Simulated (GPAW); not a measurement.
# Ti2NCl2 MXene monolayer in an electric field, part 2 of 2

Wanted: the out-of-plane polarisability of Ti2NCl2 MXene monolayer.

GPAW 26.7.0; GPAW, PAW setups; layer in a repeated cell with vacuum, relaxation of atoms and in-plane cell (the session's first sound run).

So far. Step 8 (Field on): The dipole is now 0.0336 e Å, against 5.5e-4 in the run without a field. Step 9 (In a field): The dipole is now 0.0673 e Å, against 5.5e-4 in the run without a field.

## Step 10: Field on

Level of this step: GPAW, PAW setups; slab in vacuum (GPAW).

Contents of run.py:

```python
import json
import numpy as np
from ase import Atoms
from gpaw import GPAW, PW
from gpaw.external import ConstantElectricField

slab = Atoms(
    ['Cl', 'Ti', 'N', 'Ti', 'Cl'],
    positions=[
        [0.00000, 1.85358, 7.00000],
        [1.60525, 0.92679, 8.69185],
        [0.00000, 0.00000, 9.71821],
        [0.00000, 1.85358, 10.74458],
        [1.60525, 0.92679, 12.43644]],
    cell=[[3.2105, -0.0, 0.0], [-1.60525, 2.78038, 0.0], [0.0, 0.0, 19.4364]],
    pbc=[True, True, False])

slab.calc = GPAW(mode=PW(500), xc='PBE', kpts={'size': (12, 12, 1), 'gamma': True},
                 occupations={'name': 'fermi-dirac', 'width': 0.05}, nbands='160%',
                 convergence={'density': 1e-05}, maxiter=200,
                 poissonsolver={'dipolelayer': 'xy'},
                 external=ConstantElectricField(0.3, [0, 0, 1]),
                 symmetry={'tolerance': 1e-3}, txt='slab.txt')
result = {}
energy = slab.get_potential_energy()
fermi = slab.calc.get_fermi_level()
v = slab.calc.get_electrostatic_potential().mean((0, 1)) - fermi
n = slab.calc.get_pseudo_density().mean((0, 1))
L = slab.cell[2, 2]
z = np.arange(len(v)) * L / len(v)
low, high = slab.positions[:, 2].min(), slab.positions[:, 2].max()
below, above = np.interp([low - 4.8, high + 4.8], z, v)
slopes = [np.interp(x, z, np.gradient(v, z)) for x in (low - 4.8, high + 4.8)]
eps = np.array([[slab.calc.get_eigenvalues(k, s) for k in range(len(slab.calc.get_ibz_k_points()))]
                for s in range(slab.calc.get_number_of_spins())]) - fermi
top, bottom = eps[eps < 0].max(), eps[eps > 0].min()
dipole = slab.get_dipole_moment()[2]
print(f'energy {energy:.4f} eV, Fermi level {fermi:.4f} eV, dipole {dipole:.5f} e A')
print(f'potential 4.8 A off the faces, from the Fermi level: lower {below:.4f} eV, upper {above:.4f} eV')
print(f'slope of the potential there: lower {slopes[0]:.5f}, upper {slopes[1]:.5f} eV/A')
print(f'nearest levels on the mesh: {top:.4f} and {bottom:.4f} eV')
print('magnetic moment', round(slab.get_magnetic_moment(), 3))
result.update(energy=energy, fermi=fermi, dipole=dipole, below=below, above=above, slopes=slopes, edges=[top, bottom],
              z=z.tolist(), v=v.tolist(), n=n.tolist(), positions=slab.positions.tolist(),
              forces=slab.get_forces(apply_constraint=False).tolist(), moments=slab.get_magnetic_moments().tolist())
json.dump(result, open('result.json', 'w'))
```

Started as:

```sh
$ OMP_NUM_THREADS=1 OPENBLAS_NUM_THREADS=1 python run.py
```

What it wrote:

```text
energy -32.9575 eV, Fermi level 1.2129 eV, dipole 0.10092 e A
potential 4.8 A off the faces, from the Fermi level: lower 5.3210 eV, upper 3.2750 eV
slope of the potential there: lower -0.00018, upper 0.00043 eV/A
nearest levels on the mesh: -0.0217 and 0.0083 eV
magnetic moment 0.0
```

It took 2.2 min on 1 thread of AMD EPYC 9B45 (Zen 5), shared host; peak memory 0.52 GiB.

The electrostatic potential energy of an electron (without an applied field's), less the Fermi level, planar mean oscillates, so the rows of the table below give means over windows of 0.5 Å about each position, cut where the curve ends. Its maxima inside the range that stand out by 2 % of the span (Å: eV): 1.30: 5.32, 7.77: -3.53, 9.35: -9.65, 10.09: -9.88, 11.66: -4.59. Its minima: 7.03: -18.5, 8.70: -16.9, 9.72: -14.5, 10.74: -17.5, 12.40: -20.0.

The electrostatic potential energy of an electron (without an applied field's), less the Fermi level, planar mean by z; means over each step:

| z (Å) | electrostatic potential energy of an electron (without an applied field's), less the Fermi level, planar mean (eV) |
| --- | --- |
| 0.0 | 4.67 |
| 0.5 | 5.26 |
| 1.0 | 5.32 |
| 1.5 | 5.32 |
| 2.0 | 5.32 |
| 2.5 | 5.32 |
| 3.0 | 5.32 |
| 3.5 | 5.32 |
| 4.0 | 5.32 |
| 4.5 | 5.31 |
| 5.0 | 5.25 |
| 5.5 | 4.96 |
| 6.0 | 3.37 |
| 6.5 | -4.30 |
| 7.0 | -16.3 |
| 7.5 | -7.09 |
| 8.0 | -5.55 |
| 8.5 | -14.3 |
| 9.0 | -13.3 |
| 9.5 | -11.7 |
| 10.0 | -11.4 |
| 10.5 | -14.5 |
| 11.0 | -14.0 |
| 11.5 | -5.90 |
| 12.0 | -9.71 |
| 12.5 | -17.4 |
| 13.0 | -4.49 |
| 13.5 | 1.83 |
| 14.0 | 3.02 |
| 14.5 | 3.23 |
| 15.0 | 3.27 |
| 15.5 | 3.27 |
| 16.0 | 3.27 |
| 16.5 | 3.27 |
| 17.0 | 3.28 |
| 17.5 | 3.28 |
| 18.0 | 3.28 |
| 18.5 | 3.28 |
| 19.0 | 3.38 |

The dipole is now 0.101 e Å, against 5.5e-4 in the run without a field.

## Step 11: The series

The members are put on one axis.

This step: induced dipole against applied field (GPAW 26.7.0).

Table of dipole along the normal by field:

```csv
field (V/Å),dipole along the normal (e·Å)
-0.200,-0.0673
-0.100,-0.0336
-0.050,-0.0168
0.000,5.5e-4
0.050,0.0168
0.100,0.0336
0.200,0.0673
0.300,0.101
```

## Step 12: A changed run

One more run, with changed settings.

This step: GPAW, PAW setups; slab in vacuum (GPAW 26.7.0).

run.py, as its differences from that of step 10:

```diff
@@ -4,3 +4,2 @@
 from gpaw import GPAW, PW
-from gpaw.external import ConstantElectricField
 
@@ -18,6 +17,5 @@
 slab.calc = GPAW(mode=PW(500), xc='PBE', kpts={'size': (12, 12, 1), 'gamma': True},
-                 occupations={'name': 'fermi-dirac', 'width': 0.05}, nbands='160%',
-                 convergence={'density': 1e-05}, maxiter=200,
+                 occupations={'name': 'fermi-dirac', 'width': 0.05}, nbands='100%',
+                 convergence={'density': 1e-05}, maxiter=50,
                  poissonsolver={'dipolelayer': 'xy'},
-                 external=ConstantElectricField(0.3, [0, 0, 1]),
                  symmetry={'tolerance': 1e-3}, txt='slab.txt')
```

What it wrote:

```text
energy -32.9416 eV, Fermi level 1.2254 eV, dipole 0.00055 e A
potential 4.8 A off the faces, from the Fermi level: lower 4.2888 eV, upper 4.2779 eV
slope of the potential there: lower -0.00030, upper 0.00030 eV/A
nearest levels on the mesh: -0.0454 and 0.0002 eV
magnetic moment 0.0
```

It took 32 s on 1 thread; peak memory 0.24 GiB.

The run finished. A setting was moved off its sound value on purpose, so it serves as a test and not as the result.

The fault put into the input: too few bands (nbands = "100 % of the filled bands").

The two runs compared:

```
                quantity  this run  sound run  difference
upper work function (eV)    4.2779     4.2888     -0.0110
lower work function (eV)    4.2888     4.2998     -0.0110
```

## Step 13: What came out

* work function, upper and lower face: 4.289 and 4.300 eV
* dipole along the normal: 5.5e-4 e Å
* induced dipole per field: 0.336 e Å per V/Å
* out-of-plane polarisability per area, α/(ε0 A): 6.82 Å

What this shows: The field induces 0.336 e Å per V/Å, a polarisable thickness α/(ε0 A) of 6.82 Å beside 5.44 Å between the outermost nuclei. A perfect conductor would give the distance between its two image planes; a dielectric of thickness t gives t(1 - 1/ε). The induced dipole is linear in the field over this range. The starting lattice was a guess from atomic radii; the relaxation moved it by 6 %. The small printed dipole stands for a step of -11 meV from the lower to the upper face, and the probes find -11 meV; values this small are near the numerical noise of both. The cell holds an odd number of electrons, so without spin polarisation it must come out metallic and without a moment, whatever its true state. The layer's cell and atoms come from the relaxation; spin-orbit coupling and temperature are left out.

[Logs are printed without paths, hosts, clocks, repeated set-up lines and the standing remarks that a program may print on its own settings, such as how far it seeks lower states.]

[Hosts, paths, dates, database ids (printed as entryN), source tags and the programs' standing remarks are cut or masked in the printed files.]
